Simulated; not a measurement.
# Ca on Nb(100): change of the work function, part 3 of 5

Wanted: Δφ(θ) for Ca/Nb(100), starting from the top site.

Plane-wave DFT, PBE, built-in PAW (the session's first sound run).

So far, work function, upper face (eV): step 2 (the clean slab) 3.60; step 3 (46 atoms, coverage 0.111 ML, cell 3x3) 2.84.

### 4. The covered slab, k-mesh 5×5×1, coverage 0.25 ML

System of this step: Ca/Nb(100). The cell holds 21 atoms: 20 Nb and 1 Ca. Its edges and angles: a = 6.600 Å, b = 6.600 Å, c = 28.007 Å, α = 90.0°, β = 90.0°, γ = 90.0°. Vacuum lies along c.

Another coverage, to see how the dipoles act on each other as their distance changes.

input.yaml

```yaml
crystal:
  lattice:
    - [6.6, 0.0, 0.0]
    - [0.0, 6.6, 0.0]
    - [0.0, 0.0, 28.0071945888]
  atoms:
    - { symbol: Nb, position: [0.0, 0.0, 0.3213460017] }
    - { symbol: Nb, position: [0.25, 0.25, 0.3802594354] }
    - { symbol: Nb, position: [0.0, 0.0, 0.4391526031] }
    - { symbol: Nb, position: [0.25, 0.25, 0.4996711904] }
    - { symbol: Nb, position: [0.0, 0.0, 0.551186751] }
    - { symbol: Nb, position: [0.0, 0.5, 0.3213460017] }
    - { symbol: Nb, position: [0.25, 0.75, 0.3802594354] }
    - { symbol: Nb, position: [0.0, 0.5, 0.4391526031] }
    - { symbol: Nb, position: [0.25, 0.75, 0.4996711904] }
    - { symbol: Nb, position: [0.0, 0.5, 0.551186751] }
    - { symbol: Nb, position: [0.5, 0.0, 0.3213460017] }
    - { symbol: Nb, position: [0.75, 0.25, 0.3802594354] }
    - { symbol: Nb, position: [0.5, 0.0, 0.4391526031] }
    - { symbol: Nb, position: [0.75, 0.25, 0.4996711904] }
    - { symbol: Nb, position: [0.5, 0.0, 0.551186751] }
    - { symbol: Nb, position: [0.5, 0.5, 0.3213460017] }
    - { symbol: Nb, position: [0.75, 0.75, 0.3802594354] }
    - { symbol: Nb, position: [0.5, 0.5, 0.4391526031] }
    - { symbol: Nb, position: [0.75, 0.75, 0.4996711904] }
    - { symbol: Nb, position: [0.5, 0.5, 0.551186751] }
    - { symbol: Ca, position: [0.0, 0.0, 0.6786539983] }
kpoints:
  mp_grid: { grid: [5, 5, 1] }
hamiltonian:
  xc: pbe
scf:
  occupations: { method: fermi_dirac, width: 0.1 }
  convergence: { dr2_threshold: 1.0e-08 }
efield:
  axis: 3
  dipole_correction: true
  ramp_position: 0.97
  ramp_width: 0.06
relax:
  f_tol: 0.02
  max_steps: 60
  constraints: [{ sites: [0, 1, 5, 6, 10, 11, 15, 16] }]
output:
  bader: true
  dos: { projected: true, e_range: [-8, 4] }
  write_potential: true
  write_density: true
  volumetric_format: npy
  elf: true
```

Launch:

```bash
$ dft run input.yaml --threads 4 --pin off --max-ram 12288MiB --backend cpu --events-out ev --progress --plain --runs-dir out
```

Numbers of over 12 decimals in the logs are rounded to 6 here.

The log of the run:

```text
[...]
Crystal: 21 atoms, lattice volume = 1219.993 Å³
Basis set: ecut = 420 eV, 23805 PW (Γ), exchange–correlation on 90×90×384 points (8 copies of the dense FFT grid, shifted against one another)
Bands: 162, of which v1, the nominal top of the filled ones, is band 135 counted from 1 (134 counted from 0)
Symmetry: 8 space group operations
[...]
k-points: 6 of 25
[...]
SCF iter   1: F=—  HF=-92849.340438 eV  |F-HF|=—  |Δ(HF+E_count)|=         —  Δρ=7.00e-3  dr2=1.15e1  ethr=1.77e-3  p=0.517 e·Å  D=7.66e-2 V/Å  ΔV_dip=-2.15 eV  dr2_dipole=7.19e0  V_vac-E_F(+/−)=1.90/4.04 eV  ⟨swp⟩=17.3  Hψ=5731  notcnv=0  defer=2
[...]
SCF iter  11: F=-92848.923079 eV  HF=-92848.923079 eV  |F-HF|=1.60e-10  |Δ(HF+E_count)|=   3.91e-9  Δρ=1.92e-7  dr2=1.28e-9  ethr=3.70e-12  p=0.240 e·Å  D=3.57e-2 V/Å  ΔV_dip=-1.00 eV  dr2_dipole=6.39e-11  V_vac-E_F(+/−)=2.72/3.72 eV  ⟨swp⟩=15.2  Hψ=6573  notcnv=0
SCF 1 converged in 11 iterations: F = -92848.923079 eV  dr2 = 1.28e-9
[...]
relax step   1: F+E_penalty+E_count = -92848.92307933 eV  Δ(F+E_penalty+E_count) = +0.000e0 eV  max|allowed force component| = 7.856e-1 eV/Å  Δτ_max = 0.0000 Å  (11 SCF iters, accepted)
[...]
SCF iter   9: F=-92849.018844 eV  HF=-92849.018844 eV  |F-HF|=4.85e-9  |Δ(HF+E_count)|=   2.64e-8  Δρ=5.46e-7  dr2=7.86e-9  ethr=3.70e-12  p=0.254 e·Å  D=3.77e-2 V/Å  ΔV_dip=-1.06 eV  dr2_dipole=1.79e-10  V_vac-E_F(+/−)=2.66/3.72 eV  ⟨swp⟩=12.7  Hψ=7328  notcnv=0
SCF 2 converged in 9 iterations: F = -92849.018844 eV  dr2 = 7.86e-9
[...]
relax step   2: F+E_penalty+E_count = -92849.01884443 eV  Δ(F+E_penalty+E_count) = -9.577e-2 eV  max|allowed force component| = 8.296e-1 eV/Å  Δτ_max = 0.1912 Å  (9 SCF iters, accepted)
SCF iter   1: F=—  HF=-92849.261009 eV  |F-HF|=—  |Δ(HF+E_count)|=         —  Δρ=3.50e-3  dr2=1.17e0  ethr=1.03e-3  p=0.254 e·Å  D=3.77e-2 V/Å  ΔV_dip=-1.06 eV  dr2_dipole=1.99e-1  V_vac-E_F(+/−)=2.68/3.73 eV  ⟨swp⟩=7.5  Hψ=2717  notcnv=0
[...]
SCF iter   9: F=-92849.212843 eV  HF=-92849.212843 eV  |F-HF|=1.21e-9  |Δ(HF+E_count)|=   1.59e-8  Δρ=3.28e-7  dr2=2.86e-9  ethr=3.70e-12  p=0.269 e·Å  D=3.99e-2 V/Å  ΔV_dip=-1.12 eV  dr2_dipole=2.77e-10  V_vac-E_F(+/−)=2.60/3.72 eV  ⟨swp⟩=12.8  Hψ=7055  notcnv=0
SCF 3 converged in 9 iterations: F = -92849.212843 eV  dr2 = 2.86e-9
relax step   3: F+E_penalty+E_count = -92849.21284303 eV  Δ(F+E_penalty+E_count) = -1.940e-1 eV  max|allowed force component| = 5.840e-1 eV/Å  Δτ_max = 0.1973 Å  (9 SCF iters, accepted)
[...]
relax step   4: F+E_penalty+E_count = -92849.29453055 eV  Δ(F+E_penalty+E_count) = -8.169e-2 eV  max|allowed force component| = 2.056e-1 eV/Å  Δτ_max = 0.1933 Å  (9 SCF iters, accepted)
[...]
relax step   5: F+E_penalty+E_count = -92849.31960920 eV  Δ(F+E_penalty+E_count) = -2.508e-2 eV  max|allowed force component| = 2.048e-1 eV/Å  Δτ_max = 0.1827 Å  (10 SCF iters, accepted)
[...]
relax step   6: F+E_penalty+E_count = -92849.32552438 eV  Δ(F+E_penalty+E_count) = -5.915e-3 eV  max|allowed force component| = 1.191e-1 eV/Å  Δτ_max = 0.0405 Å  (8 SCF iters, accepted)
SCF iter   1: F=—  HF=-92849.326738 eV  |F-HF|=—  |Δ(HF+E_count)|=         —  Δρ=3.59e-4  dr2=3.21e-3  ethr=1.97e-5  p=0.271 e·Å  D=4.02e-2 V/Å  ΔV_dip=-1.13 eV  dr2_dipole=6.46e-5  V_vac-E_F(+/−)=2.59/3.72 eV  ⟨swp⟩=3.0  Hψ=1767  notcnv=0
[...]
SCF iter   8: F=-92849.326648 eV  HF=-92849.326648 eV  |F-HF|=1.02e-9  |Δ(HF+E_count)|=   2.95e-9  Δρ=2.22e-7  dr2=1.44e-9  ethr=3.70e-12  p=0.271 e·Å  D=4.02e-2 V/Å  ΔV_dip=-1.13 eV  dr2_dipole=9.09e-11  V_vac-E_F(+/−)=2.59/3.72 eV  ⟨swp⟩=10.2  Hψ=6693  notcnv=0
SCF 7 converged in 8 iterations: F = -92849.326648 eV  dr2 = 1.44e-9
relax step   7: F+E_penalty+E_count = -92849.32664844 eV  Δ(F+E_penalty+E_count) = -1.124e-3 eV  max|allowed force component| = 7.510e-3 eV/Å  Δτ_max = 0.0164 Å  (8 SCF iters, accepted)
[...]
SCF converged after 8 iterations
Free energy (F): -92849.326648 eV
[...]
Internal energy: -92848.450927 eV  (E = F + TS)
E sigma→0 (E₀):  -92848.888788 eV
Entropy (-TS):   -0.875721 eV (-41.701 meV/atom)
Fermi energy:    3.491452 eV
Dipole field:    D = 0.040187 V/Å  (p = 0.270946 e·Å, saw-weighted, corrected)
Work function:   Φ+ = 2.5927 eV   Φ− = 3.7182 eV
[...]
--- Forces (eV/Å), atoms counted from 1 ---
  atom   1  Nb     0.00000000     0.00000000     1.24966033
  atom   2  Nb     0.02466025     0.02466025    -1.23858135
  atom   3  Nb     0.00000000     0.00000000     0.00735953
  atom   4  Nb     0.00075620     0.00075620     0.00052726
  atom   5  Nb     0.00000000     0.00000000     0.00035857
  atom   6  Nb     0.00000000     0.00000000     1.22321656
  atom   7  Nb     0.02466025    -0.02466025    -1.23858135
  atom   8  Nb    -0.00000000     0.00000000    -0.00035597
  atom   9  Nb     0.00075620    -0.00075620     0.00052726
  atom  10  Nb     0.00000000     0.00000000    -0.00272213
  atom  11  Nb     0.00000000     0.00000000     1.22321656
  atom  12  Nb    -0.02466025     0.02466025    -1.23858135
  atom  13  Nb     0.00000000     0.00000000    -0.00035597
  atom  14  Nb    -0.00075620     0.00075620     0.00052726
  atom  15  Nb     0.00000000     0.00000000    -0.00272213
  atom  16  Nb    -0.00000000     0.00000000     1.25516567
  atom  17  Nb    -0.02466025    -0.02466025    -1.23858135
  atom  18  Nb     0.00000000     0.00000000    -0.00750996
  atom  19  Nb    -0.00075620    -0.00075620     0.00052726
  atom  20  Nb     0.00000000     0.00000000     0.00546120
  atom  21  Ca     0.00000000     0.00000000     0.00142466
  max |Σ_I F_I| component: 1.95e-5 eV/Å
--- Band table (eV; the first three rows and the last of 6) ---
  k-point 0: bands = [... 131 lower, 3.6153, 3.6153, 3.6803, 3.6803, 3.7502, 3.8678, 3.8678, 3.9016, ... 23 higher]
  k-point 1: bands = [... 131 lower, 3.4079, 3.4486, 3.4698, 3.5486, 3.5744, 3.8749, 3.9179, 3.9238, ... 23 higher]
  k-point 2: bands = [... 131 lower, 3.3122, 3.4309, 3.4782, 3.4860, 3.5129, 3.5793, 3.5847, 3.7940, ... 23 higher]
  k-point 5: bands = [... 131 lower, 2.8216, 2.9046, 2.9846, 2.9871, 3.2235, 3.3531, 3.6207, 3.6811, ... 23 higher]
--- Relaxed structure (7 steps of the walk, 7 accepted, 0 SCFs on fresh bases) ---
  F+E_penalty+E_count = -92849.32664844 eV   max|allowed force component| = 7.510e-3 eV/Å
  atoms:
    - { symbol: Nb, position: [0.0, 0.0, 0.3213460017] }
    - { symbol: Nb, position: [0.25, 0.25, 0.3802594354] }
    - { symbol: Nb, position: [0, 0.0, 0.438250] }
    - { symbol: Nb, position: [0.252265, 0.252265, 0.499673] }
    - { symbol: Nb, position: [0, 0.0, 0.546204] }
    - { symbol: Nb, position: [0.0, 0.5, 0.3213460017] }
    - { symbol: Nb, position: [0.25, 0.750000, 0.3802594354] }
    - { symbol: Nb, position: [0, 0.5, 0.439252] }
    - { symbol: Nb, position: [0.252265, 0.747735, 0.499673] }
    - { symbol: Nb, position: [0, 0.5, 0.553503] }
    - { symbol: Nb, position: [0.5, 0.0, 0.3213460017] }
    - { symbol: Nb, position: [0.750000, 0.25, 0.3802594354] }
    - { symbol: Nb, position: [0.5, 0.0, 0.439252] }
    - { symbol: Nb, position: [0.747735, 0.252265, 0.499673] }
    - { symbol: Nb, position: [0.5, 0.0, 0.553503] }
    - { symbol: Nb, position: [0.5, 0.5, 0.3213460017] }
    - { symbol: Nb, position: [0.750000, 0.750000, 0.3802594354] }
    - { symbol: Nb, position: [0.5, 0.5, 0.439931] }
    - { symbol: Nb, position: [0.747735, 0.747735, 0.499673] }
    - { symbol: Nb, position: [0.5, 0.5, 0.552858] }
    - { symbol: Ca, position: [0, 0.0, 0.650499] }
--- Bader charges: 21 sites ---
  site symbol  charge [e]  shift [e]
     0     Nb     -0.0922     0.0000
     1     Nb      0.0371     0.0000
     2     Nb      0.1325     0.0000
     3     Nb     -0.0025     0.0000
     4     Nb     -0.5721     0.0001
     5     Nb     -0.0919     0.0000
     6     Nb      0.0371     0.0000
     7     Nb      0.1233     0.0000
     8     Nb     -0.0024     0.0000
     9     Nb     -0.1391     0.0000
    10     Nb     -0.0919     0.0000
    11     Nb      0.0371     0.0000
    12     Nb      0.1233     0.0000
    13     Nb     -0.0025     0.0000
    14     Nb     -0.1392     0.0000
    15     Nb     -0.0912     0.0000
    16     Nb      0.0371     0.0000
    17     Nb      0.1309     0.0000
    18     Nb     -0.0024     0.0000
    19     Nb     -0.0937     0.0000
    20     Ca      0.6627     0.0000
  estimated error of the sums over rays = 8.5e-4 e
```

The job ended after 6.1 min (4 threads of Arm Neoverse V1, shared host; peak memory 4.2 GiB; 24 min of CPU time).

Step by step:

```tsv
step	energy less that of the first step (eV)	largest force component (eV/Å)
1	0.0000	0.7856
2	-0.0958	0.8296
3	-0.2898	0.5840
4	-0.3715	0.2056
5	-0.3965	0.2048
6	-0.4024	0.1191
7	-0.4036	0.0075
```

The run keeps the 8 symmetry operations that it works with, so distortions that break them were not tested.

The atoms that moved most (Å):

```tsv
atom	dx	dy	dz	length
Ca21	0.000	0.000	-0.789	0.789
Nb5	0.000	0.000	-0.140	0.140
Nb15	0.000	0.000	0.065	0.065
Nb10	0.000	0.000	0.065	0.065
Nb20	0.000	0.000	0.047	0.047
Nb3	0.000	0.000	-0.025	0.025
Nb18	0.000	0.000	0.022	0.022
Nb4	0.015	0.015	0.000	0.021
```

The relaxed structure:

```cif
data_structure
_symmetry_space_group_name_H-M 'P 1'
_symmetry_Int_Tables_number 1
_cell_length_a 6.6000
_cell_length_b 6.6000
_cell_length_c 28.0072
_cell_angle_alpha 90.000
_cell_angle_beta 90.000
_cell_angle_gamma 90.000
_cell_volume 1219.99
loop_
_atom_site_label
_atom_site_type_symbol
_atom_site_fract_x
_atom_site_fract_y
_atom_site_fract_z
_atom_site_occupancy
Nb1 Nb 0.00000 0.00000 0.32135 1
Nb2 Nb 0.25000 0.25000 0.38026 1
Nb3 Nb 0.00000 0.00000 0.43825 1
Nb4 Nb 0.25226 0.25226 0.49967 1
Nb5 Nb 0.00000 0.00000 0.54620 1
Nb6 Nb 0.00000 0.50000 0.32135 1
Nb7 Nb 0.25000 0.75000 0.38026 1
Nb8 Nb 0.00000 0.50000 0.43925 1
Nb9 Nb 0.25226 0.74774 0.49967 1
Nb10 Nb 0.00000 0.50000 0.55350 1
Nb11 Nb 0.50000 0.00000 0.32135 1
Nb12 Nb 0.75000 0.25000 0.38026 1
Nb13 Nb 0.50000 0.00000 0.43925 1
Nb14 Nb 0.74774 0.25226 0.49967 1
Nb15 Nb 0.50000 0.00000 0.55350 1
Nb16 Nb 0.50000 0.50000 0.32135 1
Nb17 Nb 0.75000 0.75000 0.38026 1
Nb18 Nb 0.50000 0.50000 0.43993 1
Nb19 Nb 0.74774 0.74774 0.49967 1
Nb20 Nb 0.50000 0.50000 0.55286 1
Ca21 Ca 0.00000 0.00000 0.65050 1
```

This step gave:

```yaml
energy_at_zero_smearing: -92848.8888 eV
work_function_upper_face: 2.593 eV
work_function_lower_face: 3.718 eV
dipole_along_the_normal: 0.2709 e·Å
step_between_the_vacuum_levels: -1.126 eV
```

The density of states has structure finer than the step of the table below, so its rows give means over 0.25 eV, whole bins alone (the curve runs from -8 to 1.56 eV). Peaks (eV: height): -2.260: 59.4, -2.170: 49.1, -1.950: 76.0, -1.440: 64.5, -1.350: 51.8, -1.080: 44.7, 0.240: 64.3.

Density of states against energy, zero at the Fermi level; means over each step:

energy (eV), density of states (states/eV a cell) and a bar:
```
    -5.75        0.0 
    -5.50        0.5 
    -5.25        1.4 #
    -5.00        1.4 #
    -4.75        2.6 ##
    -4.50        1.2 #
    -4.25        2.7 ##
    -4.00        5.0 ####
    -3.75        5.2 ####
    -3.50       15.0 ############
    -3.25       18.8 ###############
    -3.00       23.3 ###################
    -2.75       29.0 #######################
    -2.50       19.9 ################
    -2.25       32.8 ##########################
    -2.00       28.0 #######################
    -1.75       21.1 #################
    -1.50       33.1 ###########################
    -1.25       36.2 #############################
    -1.00       37.3 ##############################
    -0.75       22.0 ##################
    -0.50       29.7 ########################
    -0.25       29.0 #######################
     0.00       23.2 ###################
     0.25       31.8 ##########################
     0.50       31.5 #########################
     0.75       26.8 ######################
     1.00       29.4 ########################
     1.25       19.1 ###############
```

Projected DOS per atom over height of the atomic layer and energy from the Fermi level. Layers: Nb4 Nb4 Nb4 Nb4 Nb4 Ca from below.

Ten even steps from '0' (0.00 states/eV) to '9' (2.50 states/eV), each cell a mean:
```
513141
622261
933392
832361
744462
645361
766674
454650
565650
454440
356540
134420
011100
000000
000000
000000
000000
000000
000000
000000
000000
000000
```
Columns: height of the atomic layer (Å) from 9 to 18.2 (not evenly spaced); rows upwards: energy from the Fermi level (eV) from -7.96 to 1.54.

ELF in the ca plane at fractional y = 0.000, with atoms of Nb and Ca within 0.2 Å of it. It is the smooth field of the valence electrons, not physical close to the nuclei.

Ten even steps from '0' (0.00) to '9' (0.94), each cell a mean:
```
56733423766732336657522389886216999986310000
77534532577524434676322158874126999875210000
33335543222234542232123113421137999753100000
23454444322344444322234310000258887531000000
34554345433444456542234431112467764210000000
12344444211234454321112343333444321000000000
55334542355324542355311233333221100000000000
77633423777732434777631122221100000000000000
34743413744732325735741122111000000000000000
56733423765732434756731122211000000000000000
77534532577523533577521123222111000000000000
33235543222224543232111233333333210000000000
23454445422344455432123443223466543100000000
34554345433444455532234420001367876421000000
22344444222234543221134201110148998752100000
55334542355324533454222136752127999864200000
77633423777623436777422279985126999975310000
34743414734732337527621388887215999986310000
```
Columns run along c (16.0 Å, from fractional 0.32 to 0.89 of the cell), rows up along a (6.6 Å). Atoms in or near the plane, at fractional coordinates: Nb at (0.32, 0.00), Nb at (0.44, 0.00), Nb at (0.55, 0.00), Nb at (0.32, 0.50), Nb at (0.44, 0.50), Nb at (0.55, 0.50), Ca at (0.65, 0.00).

Electrostatic potential energy in the ca plane at fractional y = 0.000, with atoms of Nb and Ca within 0.2 Å of it. With pseudopotentials it is smooth inside the atoms' cores, unlike the true potential.

Ten even steps from '0' (-75 eV) to '9' (7 eV), each cell a mean:
```
00379997200379974002689851137899999999999999
33689998634689986435899875568999999999999999
77899999878899998878999988889999999999999999
99999999999999999999999999999999999999999999
99999999999999999999999999999999999999999999
88999999999999999989999999999999999999999999
55799999755799998756799999999999999999999999
11479997411479997311589999999999999999999999
00269996200269995100379999999999999999999999
00379997300279996200479999999999999999999999
33689998633689998534689999999999999999999999
77899999887899999878899999999999999999999999
99999999999999999999999999999999999999999999
99999999999999999999999999999999999999999999
88999999988999999889999998889999999999999999
55799998756799997657899986678999999999999999
11479997411489985113799863257999999999999999
00269996100279973001689840036899999999999999
```
Columns run along c (16.0 Å, from fractional 0.32 to 0.89 of the cell; values clipped at the 3rd and 97th percentile), rows up along a (6.6 Å). Atoms in or near the plane, at fractional coordinates: Nb at (0.32, 0.00), Nb at (0.44, 0.00), Nb at (0.55, 0.00), Nb at (0.32, 0.50), Nb at (0.44, 0.50), Nb at (0.55, 0.50), Ca at (0.65, 0.00).

Valence density in the ca plane at fractional y = 0.000, with atoms of Nb and Ca within 0.2 Å of it. It is the smooth field of the valence electrons, not physical close to the nuclei.

Values in e/Å³, 10 rows by 16 columns, each cell a mean:
```
3.7 0.5 0.6 3.7 1.1 0.6 3.6 1.2 0.5 3.5 0.6 0.0 0.0 0.0 0.0 0.0
0.5 0.3 0.2 0.5 0.3 0.3 0.5 0.2 0.1 0.3 0.1 0.0 0.0 0.0 0.0 0.0
0.2 0.2 0.2 0.2 0.2 0.2 0.2 0.1 0.1 0.0 0.0 0.0 0.0 0.0 0.0 0.0
1.1 0.3 0.3 1.1 0.4 0.3 1.0 0.5 0.0 0.0 0.0 0.0 0.0 0.0 0.0 0.0
4.4 0.6 0.6 4.4 1.5 0.4 3.8 2.4 0.1 0.0 0.0 0.0 0.0 0.0 0.0 0.0
3.6 0.5 0.5 3.6 1.2 0.4 3.1 1.9 0.1 0.0 0.0 0.0 0.0 0.0 0.0 0.0
0.5 0.3 0.2 0.5 0.3 0.2 0.5 0.3 0.0 0.0 0.0 0.0 0.0 0.0 0.0 0.0
0.2 0.2 0.2 0.2 0.2 0.2 0.2 0.1 0.1 0.0 0.0 0.0 0.0 0.0 0.0 0.0
1.1 0.3 0.3 1.1 0.4 0.3 1.1 0.4 0.2 0.8 0.1 0.0 0.0 0.0 0.0 0.0
4.4 0.6 0.7 4.4 1.4 0.7 4.4 1.5 0.7 4.8 0.8 0.0 0.0 0.0 0.0 0.0
```
Columns run along c (16.0 Å, from fractional 0.32 to 0.89 of the cell), rows up along a (6.6 Å). Atoms in or near the plane, at fractional coordinates: Nb at (0.32, 0.00), Nb at (0.44, 0.00), Nb at (0.55, 0.00), Nb at (0.32, 0.50), Nb at (0.44, 0.50), Nb at (0.55, 0.50), Ca at (0.65, 0.00).

The relaxation took 7 steps and lowered the energy by 0.40 eV; the largest force on the free atoms ends at 0.0075 eV/Å.

By hand: a sheet of dipoles makes a step −p/(ε₀A) in the electron's potential. With e/ε₀ = 180.95 V·Å, p = 0.2709 e·Å and A = 43.56 Å², that is −180.95 × (0.2709) / 43.56 = -1.126 eV, and the two vacuum levels of the run differ by -1.126 eV.

The covered face has 2.59 eV, -1.00 eV against the clean one; the bare back face has moved by -0.01 eV, a measure of how thin the slab is.

(Continued in part 4 of 5.)

[Logs are printed without paths, hosts, clocks, repeated set-up lines and the standing remarks that a program may print on its own settings, such as how far it seeks lower states.]

[Hosts, paths, dates, database ids (printed as entryN), source tags and the programs' standing remarks are cut or masked in the printed files.]

[Maps of the electrostatic potential energy from the program leave out the sawtooth potential of an applied field or a dipole correction, so their vacuum need not be flat; planar profiles and work functions include it.]

[The density of states shown here was stored with 400 of the rows of the run's finer table, so its peaks can read low, often by over a quarter, or be missed, and its means over a window can be off by a tenth or more.]
